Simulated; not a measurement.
# A breaking trace: 2-atom Cu bridge, between Cu (111) faces with adatoms, part 3 of 6

Aim: conductance and force as the electrodes are drawn apart.

DFT PBE, plane waves, PAW; relaxation of a junction, electrodes held but for their tips (the session's first sound run).

So far, conductance of the junction (G₀): step 3 (the open system, displacement 0 Å) 0.764.

## Step 5: The open system, displacement 0.35 Å

This step: DFT PBE, plane waves, PAW; transmission of a junction between electrodes.

The transmission is computed for this geometry in the same way.

input.yaml

```yaml
crystal:
  lattice:
    - [7.7003928471, 0.0, 0.0]
    - [3.8501964236, 6.6687358247, 0.0]
    - [0.0, 0.0, 19.5616330186]
  atoms:
    - { symbol: Cu, position: [0.833333333, 0.833333333, 0.0] }
    - { symbol: Cu, position: [0.833333333, 0.166666667, 0.0] }
    - { symbol: Cu, position: [0.833333333, 0.5, 0.0] }
    - { symbol: Cu, position: [0.166666667, 0.833333333, 0.0] }
    - { symbol: Cu, position: [0.166666667, 0.166666667, 0.0] }
    - { symbol: Cu, position: [0.166666667, 0.5, 0.0] }
    - { symbol: Cu, position: [0.5, 0.833333333, 0.0] }
    - { symbol: Cu, position: [0.5, 0.166666667, 0.0] }
    - { symbol: Cu, position: [0.5, 0.5, 0.0] }
    - { symbol: Cu, position: [0.944444444, 0.944444444, 0.107137348] }
    - { symbol: Cu, position: [0.944444444, 0.277777778, 0.107137348] }
    - { symbol: Cu, position: [0.944444444, 0.611111111, 0.107137348] }
    - { symbol: Cu, position: [0.277777778, 0.944444444, 0.107137348] }
    - { symbol: Cu, position: [0.277777778, 0.277777778, 0.107137348] }
    - { symbol: Cu, position: [0.277777778, 0.611111111, 0.107137348] }
    - { symbol: Cu, position: [0.611111111, 0.944444444, 0.107137348] }
    - { symbol: Cu, position: [0.611111111, 0.277777778, 0.107137348] }
    - { symbol: Cu, position: [0.611111111, 0.611111111, 0.107137348] }
    - { symbol: Cu, position: [0.055555556, 0.055555556, 0.214274695] }
    - { symbol: Cu, position: [0.055555556, 0.388888889, 0.214274695] }
    - { symbol: Cu, position: [0.055555556, 0.722222222, 0.214274695] }
    - { symbol: Cu, position: [0.388888889, 0.055555556, 0.214274695] }
    - { symbol: Cu, position: [0.388888889, 0.388888889, 0.214274695] }
    - { symbol: Cu, position: [0.388888889, 0.722222222, 0.214274695] }
    - { symbol: Cu, position: [0.722222222, 0.055555556, 0.214274695] }
    - { symbol: Cu, position: [0.722222222, 0.388888889, 0.214274695] }
    - { symbol: Cu, position: [0.722222222, 0.722222222, 0.214274695] }
    - { symbol: Cu, position: [0.5013190915, 0.5001093593, 0.3161648045] }
    - { symbol: Cu, position: [0.5356004948, 0.4989949822, 0.4406965423] }
    - { symbol: Cu, position: [0.4643995052, 0.5010050178, 0.5593034577] }
    - { symbol: Cu, position: [0.4986809085, 0.4998906407, 0.6838351955] }
    - { symbol: Cu, position: [0.277777778, 0.277777778, 0.785725305] }
    - { symbol: Cu, position: [0.277777778, 0.611111111, 0.785725305] }
    - { symbol: Cu, position: [0.277777778, 0.944444444, 0.785725305] }
    - { symbol: Cu, position: [0.611111111, 0.277777778, 0.785725305] }
    - { symbol: Cu, position: [0.611111111, 0.611111111, 0.785725305] }
    - { symbol: Cu, position: [0.611111111, 0.944444444, 0.785725305] }
    - { symbol: Cu, position: [0.944444444, 0.277777778, 0.785725305] }
    - { symbol: Cu, position: [0.944444444, 0.611111111, 0.785725305] }
    - { symbol: Cu, position: [0.944444444, 0.944444444, 0.785725305] }
    - { symbol: Cu, position: [0.388888889, 0.388888889, 0.892862652] }
    - { symbol: Cu, position: [0.388888889, 0.722222222, 0.892862652] }
    - { symbol: Cu, position: [0.388888889, 0.055555556, 0.892862652] }
    - { symbol: Cu, position: [0.722222222, 0.388888889, 0.892862652] }
    - { symbol: Cu, position: [0.722222222, 0.722222222, 0.892862652] }
    - { symbol: Cu, position: [0.722222222, 0.055555556, 0.892862652] }
    - { symbol: Cu, position: [0.055555556, 0.388888889, 0.892862652] }
    - { symbol: Cu, position: [0.055555556, 0.722222222, 0.892862652] }
    - { symbol: Cu, position: [0.055555556, 0.055555556, 0.892862652] }
kpoints:
  mp_grid: { grid: [4, 4, 1] }
scf:
  occupations: { method: fermi_dirac, width: 0.1 }
hamiltonian:
  xc: pbe
output:
  transmission: { leads: [[40, 8]], e_range: [-0.5, 0.5], de: 0.035, kmesh: [4, 4] }
  write_potential: true
  write_density: true
  volumetric_format: npy
```

The run is started by

```console
dft run input.yaml --threads 16 --pin off --max-ram 61440MiB --backend cuda --events-out ev --progress --plain --runs-dir out --max-vram 78GiB
```

Numbers of over 12 decimals in the logs are rounded to 6 here.

Output:

```text
[...]
GPU FFT provider: cuFFT
GPU libraries: cuBLAS 13.8.1, cuFFT 12.4.0, cuSOLVER 12.3.2
[...]
Crystal: 49 atoms, lattice volume = 1004.527 Å³
Basis set: ecut = 420 eV, 19583 PW (Γ)
Bands: 559, of which v1, the nominal top of the filled ones, is band 466 counted from 1 (465 counted from 0)
Symmetry: 2 space group operations
[...]
k-points: 10 of 16
[...]
GPU buffer pool allocated for 393660 grid points (all kernels)
[...]
SCF iter   1: F=—  HF=-324620.271656 eV  |F-HF|=—  |Δ(HF+E_count)|=         —  Δρ=3.05e-3  dr2=3.97e-1  ethr=1.77e-3  ⟨swp⟩=6.0  Hψ=21312  notcnv=0  defer=280
[...]
SCF iter  11: F=-324620.263831 eV  HF=-324620.263831 eV  |F-HF|=3.96e-8  |Δ(HF+E_count)|=   4.45e-8  Δρ=1.58e-6  dr2=4.61e-8  ethr=1.07e-11  ⟨swp⟩=9.8  Hψ=27583  notcnv=0
SCF 1 converged in 11 iterations: F = -324620.263831 eV  dr2 = 4.61e-8
[...]
transmission: 25 of 250 steps passed
transmission: 50 of 250 steps passed
[...]
transmission: 250 of 250 steps passed
[...]
SCF converged after 11 iterations
Free energy (F): -324620.263831 eV
[...]
Internal energy: -324619.594026 eV  (E = F + TS)
E sigma→0 (E₀):  -324619.928928 eV
Entropy (-TS):   -0.669804 eV (-13.669 meV/atom)
Fermi energy:    7.556361 eV
[...]
--- Band table (eV; the first three rows and the last of 10) ---
  k-point 0: bands = [... 462 lower, 6.9618, 7.0537, 7.0576, 7.1069, 7.7046, 7.8318, 7.8458, 7.8885, ... 89 higher]
  k-point 1: bands = [... 462 lower, 7.0934, 7.2026, 7.2087, 7.2215, 7.4704, 7.5640, 7.6060, 8.2474, ... 89 higher]
  k-point 2: bands = [... 462 lower, 7.4414, 7.5013, 7.6489, 7.7480, 7.7569, 7.7607, 7.7682, 7.7778, ... 89 higher]
  k-point 9: bands = [... 462 lower, 7.4490, 7.5068, 7.6507, 7.7482, 7.7574, 7.7599, 7.7674, 7.7769, ... 89 higher]
--- Transmission ---
  basis      : 451 plane waves across, 25 finite elements along
  points     : 10, standing for a mesh of 4 x 4
  on the GPU : 10 of these points
[...]
filled         : 38.1 meV under the level at which it is neutral
    channels       : 7.312500e0 a spin
[...]
junction   : crystal 0 to crystal 0, 0.35 to 17.82 Å
    transmission   : 7.032400e-1 a spin
[...]
resistance     : 8.4510e-3 Ω µm² beyond half of each lead's own
```

It took 60 s on 1 × NVIDIA GB200 with 16 threads of Arm Neoverse V2, shared host; peak memory 5.1 GiB; 7.6 min of CPU time.

Numbers from this step:

| Item | Value |
| --- | --- |
| energy at zero smearing | -324619.9289 eV |
| transmission at the energy nearest the Fermi level, one spin | 0.7032 |
| step of the lead's Hamiltonian | 46.6 meV |
| conductance of the junction | 0.7084 G₀ |
| conductance of the bulk lead, a 3×3 cell, mean over the mesh | 7.318 G₀ |

Transmission, one spin against energy, zero at the Fermi level:

```tsv
energy (eV)	transmission, one spin
-0.500	2.19
-0.465	1.44
-0.430	0.883
-0.395	0.879
-0.360	0.903
-0.325	0.916
-0.290	0.923
-0.255	0.927
-0.220	0.929
-0.185	0.929
-0.150	0.933
-0.115	0.934
-0.080	0.921
-0.045	0.867
-0.010	0.703
0.025	0.621
0.060	0.591
0.095	0.576
0.130	0.570
0.165	0.566
0.200	0.567
0.235	0.568
0.270	0.574
0.305	0.595
0.340	0.625
0.375	0.617
0.410	0.614
0.445	0.67
0.480	0.875
```

The conductance is 0.708 G₀. The conductance is 0.93 times that of the last run that gave one. The lead's Hamiltonian steps by 46.6 meV, which the program calls too much for a lead. The largest term of the program's error estimate is 31 %, from the steps of its leads' Hamiltonians or their offsets.

## Step 6: Relaxing the junction, displacement 0.7 Å

This step: DFT PBE, plane waves, PAW; relaxation of a junction, electrodes held but for their tips.

The electrodes are moved to a displacement of 0.7 Å, starting from the last relaxed geometry, with the added length put in thirds behind each tip atom and into one gap between the tips; the free atoms then relax.

The cell differs from the one that the last finished run ended in (c 19.562 → 19.912 Å).

input.yaml

```yaml
crystal:
  lattice:
    - [7.7003928471, 0.0, 0.0]
    - [3.8501964236, 6.6687358247, 0.0]
    - [0.0, 0.0, 19.9116330186]
  atoms:
    - { symbol: Cu, position: [0.833333333, 0.833333333, 0.0] }
    - { symbol: Cu, position: [0.833333333, 0.166666667, 0.0] }
    - { symbol: Cu, position: [0.833333333, 0.5, 0.0] }
    - { symbol: Cu, position: [0.166666667, 0.833333333, 0.0] }
    - { symbol: Cu, position: [0.166666667, 0.166666667, 0.0] }
    - { symbol: Cu, position: [0.166666667, 0.5, 0.0] }
    - { symbol: Cu, position: [0.5, 0.833333333, 0.0] }
    - { symbol: Cu, position: [0.5, 0.166666667, 0.0] }
    - { symbol: Cu, position: [0.5, 0.5, 0.0] }
    - { symbol: Cu, position: [0.944444444, 0.944444444, 0.105254124] }
    - { symbol: Cu, position: [0.944444444, 0.277777778, 0.105254124] }
    - { symbol: Cu, position: [0.944444444, 0.611111111, 0.105254124] }
    - { symbol: Cu, position: [0.277777778, 0.944444444, 0.105254124] }
    - { symbol: Cu, position: [0.277777778, 0.277777778, 0.105254124] }
    - { symbol: Cu, position: [0.277777778, 0.611111111, 0.105254124] }
    - { symbol: Cu, position: [0.611111111, 0.944444444, 0.105254124] }
    - { symbol: Cu, position: [0.611111111, 0.277777778, 0.105254124] }
    - { symbol: Cu, position: [0.611111111, 0.611111111, 0.105254124] }
    - { symbol: Cu, position: [0.055555556, 0.055555556, 0.210508246] }
    - { symbol: Cu, position: [0.055555556, 0.388888889, 0.210508246] }
    - { symbol: Cu, position: [0.055555556, 0.722222222, 0.210508246] }
    - { symbol: Cu, position: [0.388888889, 0.055555556, 0.210508246] }
    - { symbol: Cu, position: [0.388888889, 0.388888889, 0.210508246] }
    - { symbol: Cu, position: [0.388888889, 0.722222222, 0.210508246] }
    - { symbol: Cu, position: [0.722222222, 0.055555556, 0.210508246] }
    - { symbol: Cu, position: [0.722222222, 0.388888889, 0.210508246] }
    - { symbol: Cu, position: [0.722222222, 0.722222222, 0.210508246] }
    - { symbol: Cu, position: [0.501319091, 0.500109359, 0.316466587] }
    - { symbol: Cu, position: [0.535600495, 0.498994982, 0.438809348] }
    - { symbol: Cu, position: [0.464399505, 0.501005018, 0.561190652] }
    - { symbol: Cu, position: [0.498680909, 0.499890641, 0.683533413] }
    - { symbol: Cu, position: [0.277777778, 0.277777778, 0.789491754] }
    - { symbol: Cu, position: [0.277777778, 0.611111111, 0.789491754] }
    - { symbol: Cu, position: [0.277777778, 0.944444444, 0.789491754] }
    - { symbol: Cu, position: [0.611111111, 0.277777778, 0.789491754] }
    - { symbol: Cu, position: [0.611111111, 0.611111111, 0.789491754] }
    - { symbol: Cu, position: [0.611111111, 0.944444444, 0.789491754] }
    - { symbol: Cu, position: [0.944444444, 0.277777778, 0.789491754] }
    - { symbol: Cu, position: [0.944444444, 0.611111111, 0.789491754] }
    - { symbol: Cu, position: [0.944444444, 0.944444444, 0.789491754] }
    - { symbol: Cu, position: [0.388888889, 0.388888889, 0.894745876] }
    - { symbol: Cu, position: [0.388888889, 0.722222222, 0.894745876] }
    - { symbol: Cu, position: [0.388888889, 0.055555556, 0.894745876] }
    - { symbol: Cu, position: [0.722222222, 0.388888889, 0.894745876] }
    - { symbol: Cu, position: [0.722222222, 0.722222222, 0.894745876] }
    - { symbol: Cu, position: [0.722222222, 0.055555556, 0.894745876] }
    - { symbol: Cu, position: [0.055555556, 0.388888889, 0.894745876] }
    - { symbol: Cu, position: [0.055555556, 0.722222222, 0.894745876] }
    - { symbol: Cu, position: [0.055555556, 0.055555556, 0.894745876] }
kpoints:
  mp_grid: { grid: [2, 2, 1] }
scf:
  occupations: { method: fermi_dirac, width: 0.1 }
hamiltonian:
  xc: pbe
relax:
  constraints:
    - { sites: [0, 1, 2, 3, 4, 5, 6, 7, 8, 9, 10, 11, 12, 13, 14, 15, 16, 17, 18, 19, 20, 21, 22, 23, 24, 25, 26, 31, 32, 33, 34, 35, 36, 37, 38, 39, 40, 41, 42, 43, 44, 45, 46, 47, 48] }
  f_tol: 0.05
  max_steps: 45
```

Output:

```text
[...]
GPU FFT provider: cuFFT
GPU libraries: cuBLAS 13.8.1, cuFFT 12.4.0, cuSOLVER 12.3.2
[...]
Crystal: 49 atoms, lattice volume = 1022.500 Å³
Basis set: ecut = 420 eV, 19945 PW (Γ), exchange–correlation on 108×108×270 points (8 copies of the dense FFT grid, shifted against one another)
Bands: 559, of which v1, the nominal top of the filled ones, is band 466 counted from 1 (465 counted from 0)
[...]
- { symbol: Cu, position: [0.166666667, 0.166666667, 0.0] }
    - { symbol: Cu, position: [0.166666667, 0.5, 0.0] }
    - { symbol: Cu, position: [0.5, 0.833333333, 0.0] }
    - { symbol: Cu, position: [0.500000, 0.166666667, 0.0] }
[...]
- { symbol: Cu, position: [0.722222, 0.055555556, 0.894745876] }
    - { symbol: Cu, position: [0.055556, 0.388888889, 0.894745876] }
    - { symbol: Cu, position: [0.055556, 0.722222222, 0.894745876] }
    - { symbol: Cu, position: [0.055556, 0.055555556, 0.894745876] }
[key lines of the parts left out:]
SCF converged after 5 iterations
Free energy (F): -324618.573434 eV
Fermi energy:    7.408331 eV
```

The job ended after 3.5 s (1 × NVIDIA GB200 with 16 threads; peak memory 1.5 GiB).

The steps of the relaxation:

```tsv
step	energy less that of the first step (eV)	largest force component (eV/Å)
1	0.0000	0.4153
2	-0.0276	0.2855
3	-0.0600	0.0184
4	-0.0600	0.0184
```

Forces are held to the 2 operations that the run works with; a distortion that breaks them can't arise in this run.

The atoms that moved most (Å):

```tsv
atom	dx	dy	dz	length
Cu30	0.217	-0.005	-0.002	0.217
Cu29	-0.217	0.005	0.002	0.217
Cu28	0.003	0.001	-0.085	0.085
Cu31	-0.003	-0.001	0.085	0.085
```

The largest force component on a free atom ends at 0.018 eV/Å, under the limit of 0.05. The apex atoms end 7.48 Å apart, and their nearest bridge atoms lie at 2.52 Å (Cu–Cu) and 2.52 Å (Cu–Cu).

## Step 7: The open system, displacement 0.7 Å

This step: DFT PBE, plane waves, PAW; transmission of a junction between electrodes.

The transmission is computed for this geometry in the same way.

input.yaml: that of step 6 with these lines changed.

```diff
@@ -33,6 +33,6 @@
     - { symbol: Cu, position: [0.722222222, 0.722222222, 0.210508246] }
-    - { symbol: Cu, position: [0.501319091, 0.500109359, 0.316466587] }
-    - { symbol: Cu, position: [0.535600495, 0.498994982, 0.438809348] }
-    - { symbol: Cu, position: [0.464399505, 0.501005018, 0.561190652] }
-    - { symbol: Cu, position: [0.498680909, 0.499890641, 0.683533413] }
+    - { symbol: Cu, position: [0.501607666, 0.5002070451, 0.3122062112] }
+    - { symbol: Cu, position: [0.506987493, 0.4997488548, 0.438911646] }
+    - { symbol: Cu, position: [0.493012507, 0.5002511452, 0.561088354] }
+    - { symbol: Cu, position: [0.498392334, 0.4997929549, 0.6877937888] }
     - { symbol: Cu, position: [0.277777778, 0.277777778, 0.789491754] }
@@ -56,3 +56,3 @@
 kpoints:
-  mp_grid: { grid: [2, 2, 1] }
+  mp_grid: { grid: [4, 4, 1] }
 scf:
@@ -61,6 +61,6 @@
   xc: pbe
-relax:
-  constraints:
-    - { sites: [0, 1, 2, 3, 4, 5, 6, 7, 8, 9, 10, 11, 12, 13, 14, 15, 16, 17, 18, 19, 20, 21, 22, 23, 24, 25, 26, 31, 32, 33, 34, 35, 36, 37, 38, 39, 40, 41, 42, 43, 44, 45, 46, 47, 48] }
-  f_tol: 0.05
-  max_steps: 45
+output:
+  transmission: { leads: [[40, 8]], e_range: [-0.5, 0.5], de: 0.035, kmesh: [4, 4] }
+  write_potential: true
+  write_density: true
+  volumetric_format: npy
```

Output:

```text
[...]
GPU FFT provider: cuFFT
GPU libraries: cuBLAS 13.8.1, cuFFT 12.4.0, cuSOLVER 12.3.2
[...]
Crystal: 49 atoms, lattice volume = 1022.500 Å³
Basis set: ecut = 420 eV, 19945 PW (Γ)
Bands: 559, of which v1, the nominal top of the filled ones, is band 466 counted from 1 (465 counted from 0)
Symmetry: 2 space group operations
[...]
k-points: 10 of 16
[...]
--- Transmission ---
  basis      : 451 plane waves across, 25 finite elements along
  points     : 10, standing for a mesh of 4 x 4
  on the GPU : 10 of these points
[...]
filled         : 38.4 meV under the level at which it is neutral
    channels       : 7.312500e0 a spin
[...]
junction   : crystal 0 to crystal 0, 0.35 to 18.17 Å
    transmission   : 6.356179e-1 a spin
[...]
resistance     : 9.2417e-3 Ω µm² beyond half of each lead's own
[key lines of the parts left out:]
SCF converged after 11 iterations
Free energy (F): -324620.073535 eV
Fermi energy:    7.332819 eV
```

Wall time 70 s (1 × NVIDIA GB200 with 16 threads); peak memory 5.1 GiB.

Transmission, one spin against energy, zero at the Fermi level:

```tsv
energy (eV)	transmission, one spin
-0.500	1.26
-0.465	2.05
-0.430	0.544
-0.395	0.432
-0.360	0.634
-0.325	0.756
-0.290	0.822
-0.255	0.859
-0.220	0.880
-0.185	0.867
-0.150	0.905
-0.115	0.913
-0.080	0.923
-0.045	0.742
-0.010	0.636
0.025	0.593
0.060	0.578
0.095	0.568
0.130	0.564
0.165	0.564
0.200	0.566
0.235	0.569
0.270	0.583
0.305	0.624
0.340	0.615
0.375	0.593
0.410	0.615
0.445	0.777
0.480	0.907
```

The conductance is 0.653 G₀. The conductance is 0.92 times that of the last run that gave one. The lead's Hamiltonian steps by 47.9 meV, which the program calls too much for a lead. The largest term of the program's error estimate is 34 %, from the steps of its leads' Hamiltonians or their offsets.

(Continued in part 4 of 6.)

[Logs are printed without paths, hosts, clocks, repeated set-up lines and the standing remarks that a program may print on its own settings, such as how far it seeks lower states.]

[Hosts, paths, dates, database ids (printed as entryN), source tags and the programs' standing remarks are cut or masked in the printed files.]
